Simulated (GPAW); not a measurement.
## Work function of Ti2NCl2 MXene monolayer at several levels

Aim: the work function of both faces of Ti2NCl2 MXene monolayer, and its spread over functionals and bases.

Program: GPAW 26.7.0. Level of theory: GPAW, PAW setups; layer in a repeated cell with vacuum, relaxation of atoms and in-plane cell, in the first sound run; inputs show where later runs differ. Results are calculated unless marked as measured.

## (1) Starting point

The cell holds 5 atoms: 2 Cl, 2 Ti and 1 N. Its edges and angles: a = 3.029 Å, b = 3.029 Å, c = 19.851 Å, α = 90.0°, β = 90.0°, γ = 120.0°. Vacuum lies along c.

## (2) Relaxing the atoms

The atoms are relaxed first, since the surface dipole, and with it the work function, follows the positions of the outer layers.

The input, run.py:

```python
import json
import numpy as np
from ase import Atoms
from ase.filters import FrechetCellFilter
from ase.optimize import BFGS
from gpaw import GPAW, PW

slab = Atoms(
    ['Cl', 'Ti', 'N', 'Ti', 'Cl'],
    positions=[
        [-0.00000, 1.74864, 7.00000],
        [1.51437, 0.87432, 8.73027],
        [0.00000, 0.00000, 9.92533],
        [-0.00000, 1.74864, 11.12039],
        [1.51437, 0.87432, 12.85067]],
    cell=[[3.02874, 0.0, 0.0], [-1.51437, 2.62297, 0.0], [0.0, 0.0, 19.8507]],
    pbc=[True, True, True])

slab.calc = GPAW(mode=PW(600), xc='PBE', kpts={'size': (12, 12, 1), 'gamma': True},
                 occupations={'name': 'fermi-dirac', 'width': 0.05}, nbands='160%',
                 convergence={'density': 1e-05}, maxiter=200,
                 symmetry={'tolerance': 1e-3}, txt='slab.txt')
result = {}
# The in-plane cell is free; stress needs a cell that repeats along all three vectors
path = []
opt = BFGS(FrechetCellFilter(slab, mask=[1, 1, 0, 0, 0, 1]), maxstep=0.2)
opt.attach(lambda: path.append((slab.get_potential_energy(), slab.positions.tolist(), slab.get_forces().tolist())))
result['relaxed'] = bool(opt.run(fmax=0.02, steps=45))
result['path'] = path
result['cell'] = slab.cell.tolist()
print('in-plane lattice', slab.cell.cellpar().round(4)[[0, 1, 5]])
energy = slab.get_potential_energy()
fermi = slab.calc.get_fermi_level()
v = slab.calc.get_electrostatic_potential().mean((0, 1)) - fermi
n = slab.calc.get_pseudo_density().mean((0, 1))
L = slab.cell[2, 2]
z = np.arange(len(v)) * L / len(v)
low, high = slab.positions[:, 2].min(), slab.positions[:, 2].max()
below, above = np.interp([low - 4.8, high + 4.8], z, v)
slopes = [np.interp(x, z, np.gradient(v, z)) for x in (low - 4.8, high + 4.8)]
eps = np.array([[slab.calc.get_eigenvalues(k, s) for k in range(len(slab.calc.get_ibz_k_points()))]
                for s in range(slab.calc.get_number_of_spins())]) - fermi
top, bottom = eps[eps < 0].max(), eps[eps > 0].min()
dipole = slab.get_dipole_moment()[2]
print(f'energy {energy:.4f} eV, Fermi level {fermi:.4f} eV, dipole {dipole:.5f} e A')
print(f'potential 4.8 A off the faces, from the Fermi level: lower {below:.4f} eV, upper {above:.4f} eV')
print(f'slope of the potential there: lower {slopes[0]:.5f}, upper {slopes[1]:.5f} eV/A')
print(f'nearest levels on the mesh: {top:.4f} and {bottom:.4f} eV')
print('magnetic moment', round(slab.get_magnetic_moment(), 3))
result.update(energy=energy, fermi=fermi, dipole=dipole, below=below, above=above, slopes=slopes, edges=[top, bottom],
              z=z.tolist(), v=v.tolist(), n=n.tolist(), positions=slab.positions.tolist(),
              forces=slab.get_forces(apply_constraint=False).tolist(), moments=slab.get_magnetic_moments().tolist())
json.dump(result, open('result.json', 'w'))
```

The run is started by

```sh
> OMP_NUM_THREADS=1 OPENBLAS_NUM_THREADS=1 python run.py
```

What it wrote:

```text
Step          Energy          fmax
BFGS:    0      -32.771370        1.581497
BFGS:    1      -32.865040        0.978903
BFGS:    2      -33.019615        0.763954
BFGS:    3      -33.088241        0.805960
BFGS:    4      -33.314603        0.803507
BFGS:    5      -33.385876        0.647688
BFGS:    6      -33.418100        0.383683
BFGS:    7      -33.426346        0.240247
BFGS:    8      -33.428740        0.286998
BFGS:    9      -33.430937        0.181866
BFGS:   10      -33.430608        0.047041
BFGS:   11      -33.430669        0.002470
in-plane lattice [  3.2105   3.2105 120.    ]
energy -33.4221 eV, Fermi level 1.0988 eV, dipole -0.00057 e A
potential 4.8 A off the faces, from the Fermi level: lower 4.2914 eV, upper 4.2942 eV
slope of the potential there: lower -0.00084, upper -0.00034 eV/A
nearest levels on the mesh: -0.0207 and 0.0080 eV
magnetic moment 0.0
```

Run time: 10 min. Hardware: 1 thread of Intel Xeon Platinum 8488C (Sapphire Rapids), shared host; peak memory 0.5 GiB.

This run has no spin polarisation, although Ti can carry a moment.

Numbers from this step:

```yaml
dipole_along_the_normal: -5.67e-4 e·Å
levels_nearest_the_fermi_level_on_the_mesh: -0.02065, 0.007971 eV from the Fermi level
```

The electrostatic potential energy of an electron (without an applied field's), less the Fermi level, planar mean oscillates, so the rows of the table below give means over windows of 1.49 Å about each position, cut where the curve ends. Its maxima inside the range that stand out by 2 % of the span (Å: eV): 8.0: -4.10, 9.5: -9.68, 10.3: -9.68, 11.8: -4.09. Its minima: 7.2: -19.3, 8.9: -17.1, 9.9: -14.4, 10.9: -17.1, 12.7: -19.3.

The electrostatic potential energy of an electron (without an applied field's), less the Fermi level, planar mean by z; means over each step:

```
z (Å)  electrostatic potential energy of an electron (without an applied field's), less the Fermi level, planar mean (eV)
 0.74                                                                                                                4.29
 2.23                                                                                                                4.29
 3.72                                                                                                                4.29
 5.21                                                                                                                4.15
 6.70                                                                                                               -6.62
 8.19                                                                                                               -9.38
 9.68                                                                                                               -12.3
11.17                                                                                                               -11.3
12.66                                                                                                               -9.98
14.15                                                                                                                3.58
15.64                                                                                                                4.29
17.13                                                                                                                4.29
18.62                                                                                                                4.29
```

The pseudo valence density, planar mean oscillates, so the rows of the table below give means over windows of 1.49 Å about each position, cut where the curve ends. Its maxima inside the range that stand out by 2 % of the span (Å: e/Å³): 7.4: 0.558, 8.9: 1.41, 10.9: 1.41, 12.4: 0.558. Its minima: 8.1: 0.333, 9.6: 0.718, 11.7: 0.333.

The pseudo valence density, planar mean by z; means over each step:

z (Å), pseudo valence density, planar mean (e/Å³) and a bar:
```
     3.72       0.00 
     5.21       0.01 
     6.70       0.35 ############
     8.19       0.66 #######################
     9.68       0.85 ##############################
    11.17       0.86 ##############################
    12.66       0.46 ################
    14.15       0.05 ##
    15.64       0.00 
    17.13       0.00
```

The relaxation lowered the energy of the cell by 0.658 eV (energies extrapolated to zero smearing; the optimiser's log prints free energies). The largest force left on a free atom is 0.0025 eV/Å.

## (3) Plane waves, PBE

With the geometry fixed, the planar mean of the potential gives the vacuum level on each side.

This step: GPAW, PAW setups; slab in vacuum (GPAW 26.7.0).

The cell differs from the one that the last finished run ended in (c 19.851 → 19.436 Å).

run.py, as its differences from that of step 2:

```diff
@@ -3,4 +3,2 @@
 from ase import Atoms
-from ase.filters import FrechetCellFilter
-from ase.optimize import BFGS
 from gpaw import GPAW, PW
@@ -10,23 +8,16 @@
     positions=[
-        [-0.00000, 1.74864, 7.00000],
-        [1.51437, 0.87432, 8.73027],
-        [0.00000, 0.00000, 9.92533],
-        [-0.00000, 1.74864, 11.12039],
-        [1.51437, 0.87432, 12.85067]],
-    cell=[[3.02874, 0.0, 0.0], [-1.51437, 2.62297, 0.0], [0.0, 0.0, 19.8507]],
-    pbc=[True, True, True])
+        [-0.00000, 1.85358, 7.00000],
+        [1.60525, 0.92679, 8.69185],
+        [0.00000, 0.00000, 9.71821],
+        [-0.00000, 1.85358, 10.74458],
+        [1.60525, 0.92679, 12.43644]],
+    cell=[[3.2105, -0.0, 0.0], [-1.60525, 2.78038, 0.0], [0.0, 0.0, 19.4364]],
+    pbc=[True, True, False])
 
-slab.calc = GPAW(mode=PW(600), xc='PBE', kpts={'size': (12, 12, 1), 'gamma': True},
+slab.calc = GPAW(mode=PW(500), xc='PBE', kpts={'size': (12, 12, 1), 'gamma': True},
                  occupations={'name': 'fermi-dirac', 'width': 0.05}, nbands='160%',
                  convergence={'density': 1e-05}, maxiter=200,
+                 poissonsolver={'dipolelayer': 'xy'},
                  symmetry={'tolerance': 1e-3}, txt='slab.txt')
 result = {}
-# The in-plane cell is free; stress needs a cell that repeats along all three vectors
-path = []
-opt = BFGS(FrechetCellFilter(slab, mask=[1, 1, 0, 0, 0, 1]), maxstep=0.2)
-opt.attach(lambda: path.append((slab.get_potential_energy(), slab.positions.tolist(), slab.get_forces().tolist())))
-result['relaxed'] = bool(opt.run(fmax=0.02, steps=45))
-result['path'] = path
-result['cell'] = slab.cell.tolist()
-print('in-plane lattice', slab.cell.cellpar().round(4)[[0, 1, 5]])
 energy = slab.get_potential_energy()
```

What it wrote:

```text
energy -32.9424 eV, Fermi level 1.2150 eV, dipole 0.00055 e A
potential 4.8 A off the faces, from the Fermi level: lower 4.2998 eV, upper 4.2888 eV
slope of the potential there: lower -0.00030, upper 0.00030 eV/A
nearest levels on the mesh: -0.0215 and 0.0083 eV
magnetic moment 0.0
```

Elapsed: 62 s, on 1 thread; peak memory 0.25 GiB.

This step gave:

```yaml
dipole_along_the_normal: 5.46e-4 e·Å
levels_nearest_the_fermi_level_on_the_mesh: -0.02154, 0.008332 eV from the Fermi level
upper_work_function: 4.289 eV
lower_work_function: 4.300 eV
```

The electrostatic potential energy of an electron (without an applied field's), less the Fermi level, planar mean oscillates, so the rows of the table below give means over windows of 1.57 Å about each position, cut where the curve ends. Its maxima inside the range that stand out by 2 % of the span (Å: eV): 7.8: -4.06, 9.3: -9.76, 10.1: -9.76, 11.7: -4.06. Its minima: 7.0: -19.3, 8.7: -17.2, 9.7: -14.5, 10.7: -17.2, 12.4: -19.3.

Table of electrostatic potential energy of an electron (without an applied field's), less the Fermi level, planar mean by z; means over each step:

| z (Å) | electrostatic potential energy of an electron (without an applied field's), less the Fermi level, planar mean (eV) |
| --- | --- |
| 0.79 | 4.30 |
| 2.35 | 4.30 |
| 3.92 | 4.30 |
| 5.49 | 3.50 |
| 7.06 | -9.81 |
| 8.63 | -11.7 |
| 10.20 | -13.3 |
| 11.77 | -10.1 |
| 13.34 | -1.02 |
| 14.91 | 4.26 |
| 16.48 | 4.29 |
| 18.05 | 4.29 |

The pseudo valence density, planar mean oscillates, so the rows of the table below give means over windows of 1.48 Å about each position, cut where the curve ends. Its maxima inside the range that stand out by 2 % of the span (Å: e/Å³): 7.2: 0.555, 8.7: 1.41, 10.7: 1.41, 12.2: 0.555. Its minima: 8.0: 0.345, 10.0: 0.722, 11.5: 0.345.

Table of pseudo valence density, planar mean by z; means over each step:

| z (Å) | pseudo valence density, planar mean (e/Å³) |
| --- | --- |
| 3.70 | 1.0e-4 |
| 5.18 | 0.0165 |
| 6.66 | 0.400 |
| 8.14 | 0.738 |
| 9.62 | 0.802 |
| 11.10 | 0.818 |
| 12.58 | 0.448 |
| 14.06 | 0.0324 |
| 15.54 | 2.0e-4 |
| 17.02 | 1.9e-6 |

The potential is flat to 3.0e-4 eV/Å where it is read, so the vacuum is wide enough.

## (4) Self-consistent run: xc = "vdW-DF2"

The same geometry under vdW-DF2, to see how far the functional moves the levels against the vacuum (the van der Waals functionals take revPBE setups).

run.py, as its differences from that of step 3:

```diff
@@ -16,3 +16,3 @@
 
-slab.calc = GPAW(mode=PW(500), xc='PBE', kpts={'size': (12, 12, 1), 'gamma': True},
+slab.calc = GPAW(mode=PW(500), xc='vdW-DF2', kpts={'size': (12, 12, 1), 'gamma': True},
                  occupations={'name': 'fermi-dirac', 'width': 0.05}, nbands='160%',
```

What it wrote:

```text
energy -181.1209 eV, Fermi level 0.8571 eV, dipole 0.00054 e A
potential 4.8 A off the faces, from the Fermi level: lower 4.8115 eV, upper 4.8005 eV
slope of the potential there: lower -0.00112, upper 0.00112 eV/A
nearest levels on the mesh: -0.0241 and 0.0117 eV
magnetic moment 0.0
```

It took 72 s on 1 thread; peak memory 0.43 GiB.

Numbers from this step:

```
dipole along the normal                    : 5.44e-4 e·Å
levels nearest the Fermi level on the mesh : -0.02405, 0.01174 eV from the Fermi level
upper work function                        : 4.801 eV
lower work function                        : 4.811 eV
```

The electrostatic potential energy of an electron (without an applied field's), less the Fermi level, planar mean oscillates, so the rows of the table below give means over windows of 1.57 Å about each position, cut where the curve ends. Its maxima inside the range that stand out by 2 % of the span (Å: eV): 7.8: -4.03, 9.3: -9.71, 10.1: -9.71, 11.7: -4.03. Its minima: 7.0: -19.0, 8.7: -17.2, 9.7: -14.4, 10.7: -17.2, 12.4: -19.0.

Table of electrostatic potential energy of an electron (without an applied field's), less the Fermi level, planar mean by z; means over each step:

```
z (Å)  electrostatic potential energy of an electron (without an applied field's), less the Fermi level, planar mean (eV)
 0.79                                                                                                                4.81
 2.35                                                                                                                4.81
 3.92                                                                                                                4.80
 5.49                                                                                                                3.95
 7.06                                                                                                               -9.59
 8.63                                                                                                               -11.7
10.20                                                                                                               -13.3
11.77                                                                                                               -10.0
13.34                                                                                                              -0.634
14.91                                                                                                                4.76
16.48                                                                                                                4.80
18.05                                                                                                                4.80
```

The pseudo valence density, planar mean oscillates, so the rows of the table below give means over windows of 1.48 Å about each position, cut where the curve ends. Its maxima inside the range that stand out by 2 % of the span (Å: e/Å³): 7.2: 0.558, 8.7: 1.41, 10.7: 1.41, 12.2: 0.558. Its minima: 8.0: 0.341, 10.0: 0.723, 11.5: 0.341.

Table of pseudo valence density, planar mean by z; means over each step:

```csv
z (Å),"pseudo valence density, planar mean (e/Å³)"
3.70,1.3e-4
5.18,0.0171
6.66,0.400
8.14,0.737
9.62,0.803
11.10,0.816
12.58,0.449
14.06,0.0330
15.54,2.4e-4
17.02,5.0e-6
```

Force by atom:

| atom | x (eV/Å) | y (eV/Å) | z (eV/Å) | size |
| --- | --- | --- | --- | --- |
| Cl1 | 0.000 | 0.000 | -0.510 | 0.510 |
| Ti2 | 0.000 | 0.000 | -0.304 | 0.304 |
| N3 | 0.000 | 0.000 | 0.000 | 0.000 |
| Ti4 | 0.000 | 0.000 | 0.304 | 0.304 |
| Cl5 | 0.000 | 0.000 | 0.510 | 0.510 |

The upper face's work function is 4.801 eV, against 4.289 eV in the first plane-wave PBE run at this geometry.

## (5) Self-consistent run: xc = "revPBE"

The same geometry under revPBE, to see how far the functional moves the levels against the vacuum.

run.py, as its differences from that of step 4:

```diff
@@ -16,3 +16,3 @@
 
-slab.calc = GPAW(mode=PW(500), xc='vdW-DF2', kpts={'size': (12, 12, 1), 'gamma': True},
+slab.calc = GPAW(mode=PW(500), xc='revPBE', kpts={'size': (12, 12, 1), 'gamma': True},
                  occupations={'name': 'fermi-dirac', 'width': 0.05}, nbands='160%',
```

What it wrote:

```text
energy -31.2609 eV, Fermi level 1.3152 eV, dipole 0.00055 e A
potential 4.8 A off the faces, from the Fermi level: lower 4.1908 eV, upper 4.1799 eV
slope of the potential there: lower -0.00030, upper 0.00030 eV/A
nearest levels on the mesh: -0.0201 and 0.0086 eV
magnetic moment 0.0
```

It took 60 s on 1 thread; peak memory 0.25 GiB.

This step gave:

```yaml
dipole_along_the_normal: 5.46e-4 e·Å
levels_nearest_the_fermi_level_on_the_mesh: -0.02009, 0.008650 eV from the Fermi level
upper_work_function: 4.180 eV
lower_work_function: 4.191 eV
```

The upper face's work function is 4.180 eV, against 4.289 eV in the first plane-wave PBE run at this geometry.

## (6) Self-consistent run: xc = "RPBE"

The same geometry under RPBE, to see how far the functional moves the levels against the vacuum.

run.py, as its differences from that of step 5:

```diff
@@ -16,3 +16,3 @@
 
-slab.calc = GPAW(mode=PW(500), xc='revPBE', kpts={'size': (12, 12, 1), 'gamma': True},
+slab.calc = GPAW(mode=PW(500), xc='RPBE', kpts={'size': (12, 12, 1), 'gamma': True},
                  occupations={'name': 'fermi-dirac', 'width': 0.05}, nbands='160%',
```

What it wrote:

```text
energy -30.9757 eV, Fermi level 1.3265 eV, dipole 0.00055 e A
potential 4.8 A off the faces, from the Fermi level: lower 4.1922 eV, upper 4.1813 eV
slope of the potential there: lower -0.00029, upper 0.00030 eV/A
nearest levels on the mesh: -0.0197 and 0.0088 eV
magnetic moment 0.0
```

Run time: 61 s. Hardware: 1 thread; peak memory 0.25 GiB.

This step gave:

```yaml
levels_nearest_the_fermi_level_on_the_mesh: -0.01965, 0.008791 eV from the Fermi level
upper_work_function: 4.181 eV
lower_work_function: 4.192 eV
```

The upper face's work function is 4.181 eV, against 4.289 eV in the first plane-wave PBE run at this geometry.

## (7) OptPBE vdW: xc = "optPBE-vdW"

The same geometry under optPBE-vdW, to see how far the functional moves the levels against the vacuum (the van der Waals functionals take revPBE setups).

run.py, as its differences from that of step 6:

```diff
@@ -16,3 +16,3 @@
 
-slab.calc = GPAW(mode=PW(500), xc='RPBE', kpts={'size': (12, 12, 1), 'gamma': True},
+slab.calc = GPAW(mode=PW(500), xc='optPBE-vdW', kpts={'size': (12, 12, 1), 'gamma': True},
                  occupations={'name': 'fermi-dirac', 'width': 0.05}, nbands='160%',
```

What it wrote:

```text
energy -61.3057 eV, Fermi level 1.0117 eV, dipole 0.00054 e A
potential 4.8 A off the faces, from the Fermi level: lower 4.5718 eV, upper 4.5609 eV
slope of the potential there: lower -0.00031, upper 0.00031 eV/A
nearest levels on the mesh: -0.0227 and 0.0103 eV
magnetic moment 0.0
```

It took 77 s on 1 thread; peak memory 0.43 GiB.

Numbers from this step:

| Property | Result |
| --- | --- |
| dipole along the normal | 5.45e-4 e·Å |
| levels nearest the Fermi level on the mesh | -0.02270, 0.01030 eV from the Fermi level |
| upper work function | 4.561 eV |
| lower work function | 4.572 eV |

The electrostatic potential energy of an electron (without an applied field's), less the Fermi level, planar mean oscillates, so the rows of the table below give means over windows of 1.57 Å about each position, cut where the curve ends. Its maxima inside the range that stand out by 2 % of the span (Å: eV): 7.8: -3.99, 9.3: -9.68, 10.1: -9.69, 11.7: -4.00. Its minima: 7.0: -19.1, 8.7: -17.1, 9.7: -14.4, 10.7: -17.1, 12.4: -19.2.

Electrostatic potential energy of an electron (without an applied field's), less the Fermi level, planar mean against z; means over each step:

| z (Å) | electrostatic potential energy of an electron (without an applied field's), less the Fermi level, planar mean (eV) |
| --- | --- |
| 0.79 | 4.57 |
| 2.35 | 4.57 |
| 3.92 | 4.57 |
| 5.49 | 3.73 |
| 7.06 | -9.69 |
| 8.63 | -11.6 |
| 10.20 | -13.2 |
| 11.77 | -10.0 |
| 13.34 | -0.823 |
| 14.91 | 4.53 |
| 16.48 | 4.56 |
| 18.05 | 4.56 |

The upper face's work function is 4.561 eV, against 4.289 eV in the first plane-wave PBE run at this geometry.

(Continued in part 2 of 2.)

[Logs are printed without paths, hosts, clocks, repeated set-up lines and the standing remarks that a program may print on its own settings, such as how far it seeks lower states.]

[Hosts, paths, dates, database ids (printed as entryN), source tags and the programs' standing remarks are cut or masked in the printed files.]
